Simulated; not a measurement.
# Pd(100) / 5.0 Å vacuum / Rh(100) under bias, part 2 of 2

How does Pd(100) / 5.0 Å vacuum / Rh(100) conduct as the bias rises, and where does the voltage fall?

unnamed code; plane-wave DFT, PBE, PAW files; density and current solved under bias between two reservoirs (Landauer), atoms on ideal sites; PAW set soft_1.

So far: The starting structure; Current against voltage.

## (2) Current against voltage (continued)

Electrostatic potential energy in the ca plane at fractional y = 0.000, with atoms of Pd and Rh within 0.2 Å of it. With pseudopotentials it is smooth inside the atoms' cores, unlike the true potential.

Ten even steps from '0' (-58 eV) to '9' (20 eV), each cell a mean:
```
99730148999996202589999999840015999984001599
99854468999997534799999999963247999986324799
99987789999999878999999999987789999998778999
99999999999999999999999999999999999999999999
99998899999999989999999999998889999999888999
99875579999998656899999999975468999997546899
99742258999996313699999999851026999985102699
99620037999985101589999999830015999973000589
```
Columns run along c (16.0 Å, from fractional 0.38 to 0.62 of the cell; values clipped at the 3rd and 97th percentile), rows up along a (2.8 Å). Atoms in or near the plane, at fractional coordinates: Pd at (0.40, 0.00), Pd at (0.46, 0.00), Rh at (0.54, 0.00), Rh at (0.59, 0.00).

Valence density in the ca plane at fractional y = 0.000, with atoms of Pd and Rh within 0.2 Å of it. It is the smooth field of the valence electrons, not physical close to the nuclei.

Ten even steps from '0' (0 e/Å³) to '9' (16 e/Å³), each cell a mean:
```
00047720000001585100000000025641000002564100
00013200000000232000000000002210000000221000
00000000000000000000000000000000000000000000
00000000000000000000000000000000000000000000
00000000000000000000000000000000000000000000
00001100000000111000000000001100000000110000
00025510000001364100000000014530000001453000
00159830000001697200000000026851000002685100
```
Columns run along c (16.0 Å, from fractional 0.38 to 0.62 of the cell), rows up along a (2.8 Å). Atoms in or near the plane, at fractional coordinates: Pd at (0.40, 0.00), Pd at (0.46, 0.00), Rh at (0.54, 0.00), Rh at (0.59, 0.00).

The biased cycles converged, and the potential of a lead differs from one period to the next by at most 42 meV, within some hundredths of an eV as wanted.

By hand: at 0.6 V the transmission averages 0.0903 per spin between −V/2 and V/2, so I ≈ G0 T V = 7.748×10⁻⁵ S × 0.0903 × 0.6 V = 4.2e-6 A, against 4.2e-6 A from the program's sum.

## (3) Differences of the sweep

This step: plane-wave DFT, PBE, PAW files; density and current solved under bias between two reservoirs (Landauer), differences of the sweep; PAW set soft_1.

Table of dI/dV by differences by bias:

| bias (V) | dI/dV by differences (G0 a cell) |
| --- | --- |
| -0.450 | 0.0839 |
| -0.150 | 0.0802 |
| 0.150 | 0.0842 |
| 0.450 | 0.0948 |

Rectification, by row:

| \|V\| (V) | I(+V) / \|I(-V)\| |
| --- | --- |
| 0.3 | 1.05 |
| 0.6 | 1.091 |

## (4) The same junction, with changed settings

A repeat with a deliberate mistake in the input, to see how the program answers it.

This step: plane-wave DFT, PBE, PAW files; density and current solved under bias between two reservoirs (Landauer), atoms on ideal sites; changed: output.current_voltage.de = 0.2.

Contents of input.yaml:

```yaml
crystal:
  lattice:
    - [2.7505039575, 0.0, 0.0]
    - [0.0, 2.7505039575, 0.0]
    - [0.0, 0.0, 65.9692530326]
  atoms:
    - { symbol: Pd, position: [0.0, 0.0, 0.1061100388] }
    - { symbol: Pd, position: [0.5, 0.5, 0.1355919552] }
    - { symbol: Pd, position: [0.0, 0.0, 0.1650738715] }
    - { symbol: Pd, position: [0.5, 0.5, 0.1945557879] }
    - { symbol: Pd, position: [0.0, 0.0, 0.2240377042] }
    - { symbol: Pd, position: [0.5, 0.5, 0.2535196206] }
    - { symbol: Pd, position: [0.0, 0.0, 0.283001537] }
    - { symbol: Pd, position: [0.5, 0.5, 0.3124834533] }
    - { symbol: Pd, position: [0.0, 0.0, 0.3419653697] }
    - { symbol: Pd, position: [0.5, 0.5, 0.371447286] }
    - { symbol: Pd, position: [0.0, 0.0, 0.4009292024] }
    - { symbol: Pd, position: [0.5, 0.5, 0.4304111187] }
    - { symbol: Pd, position: [0.0, 0.0, 0.4598930351] }
    - { symbol: Rh, position: [0.0, 0.0, 0.53568592] }
    - { symbol: Rh, position: [0.5, 0.5, 0.563240077] }
    - { symbol: Rh, position: [0.0, 0.0, 0.590794234] }
    - { symbol: Rh, position: [0.5, 0.5, 0.618348391] }
    - { symbol: Rh, position: [0.0, 0.0, 0.645902548] }
    - { symbol: Rh, position: [0.5, 0.5, 0.673456705] }
    - { symbol: Rh, position: [0.0, 0.0, 0.7010108621] }
    - { symbol: Rh, position: [0.5, 0.5, 0.7285650191] }
    - { symbol: Rh, position: [0.0, 0.0, 0.7561191761] }
    - { symbol: Rh, position: [0.5, 0.5, 0.7836733331] }
    - { symbol: Rh, position: [0.0, 0.0, 0.8112274901] }
    - { symbol: Rh, position: [0.5, 0.5, 0.8387816471] }
    - { symbol: Rh, position: [0.0, 0.0, 0.8663358042] }
    - { symbol: Rh, position: [0.5, 0.5, 0.8938899612] }
kpoints:
  mp_grid: { grid: [7, 7, 1] }
hamiltonian:
  xc: pbe
  pseudopotentials: { kind: paw, paw: { folder: soft_1 } }
scf:
  occupations: { method: fermi_dirac, width: 0.1 }
  max_iter: 80
output:
  current_voltage:
    leads: [[5, 7], [19, 21]]
    bias: [0.3, -0.3, 0.6, -0.6]
    kmesh: [20, 20]
    de: 0.2
    electrode_ends: [12, 13]
  write_potential: true
  write_density: true
  volumetric_format: npy
```

The run is started by

```console
$ dft run input.yaml --threads 4 --pin off --max-ram 15360MiB --backend cpu --events-out ev --progress --plain --runs-dir out
```

Numbers of over 12 decimals in the logs are rounded to 6 here.

Log:

```text
Error: inconsistent input (output.current_voltage.de, output.current_voltage.temperature): de is over the widest step at this temperature, 0.0387 eV: lower de, or raise temperature
```

It took 0.05 s on 4 threads of Arm Neoverse V1, shared host; peak memory 0.062 GiB.

The input was rejected at the start.

The program's message: “Error: inconsistent input (output.current_voltage.de, output.current_voltage.temperature): de is over the widest step at this temperature, 0.0387 eV: lower de, or raise temperature”

The change that led to it: output.current_voltage.de = 0.2.

## (5) Outcome

| Quantity | Value |
| --- | --- |
| conductance at 0 V | 7.9e13 S/m² |
| current density at -0.6 V | -5.04e13 A/m² |
| current density at -0.3 V | -2.46e13 A/m² |
| current density at 0.3 V | 2.59e13 A/m² |
| current density at 0.6 V | 5.50e13 A/m² |
| voltage drop at 0.6 V | 0.584 V |

What this shows: The junction passes 5.5e13 A/m² at 0.6 V and has a conductance of 7.9e13 S/m² at 0 V. With 0.078 G0 per surface cell the junction lies between tunnelling and contact. 97.4 % of the bias falls between the cuts in the two leads at 0.6 V, the rest at the reservoirs. From 0.3 to 0.6 V in size, I/V changes by a factor of 1.1 on the positive branch (near linear) and 1.0 on the negative one (near linear). At ±0.6 V the current is 1.1 times larger when the lower lead has the higher Fermi level, and the half mesh gives the same sense (1.1). On every other k-point the current differs by up to 4.2 % (at -0.3 V), a sign, though no proof, that the mesh serves. Rh(100) is stretched by 2.3 % in plane to fit Pd(100), at its own atomic volume.

[Logs are printed without paths, hosts, clocks, repeated set-up lines and the standing remarks that a program may print on its own settings, such as how far it seeks lower states.]

[Hosts, paths, dates, database ids (printed as entryN), source tags and the programs' standing remarks are cut or masked in the printed files.]
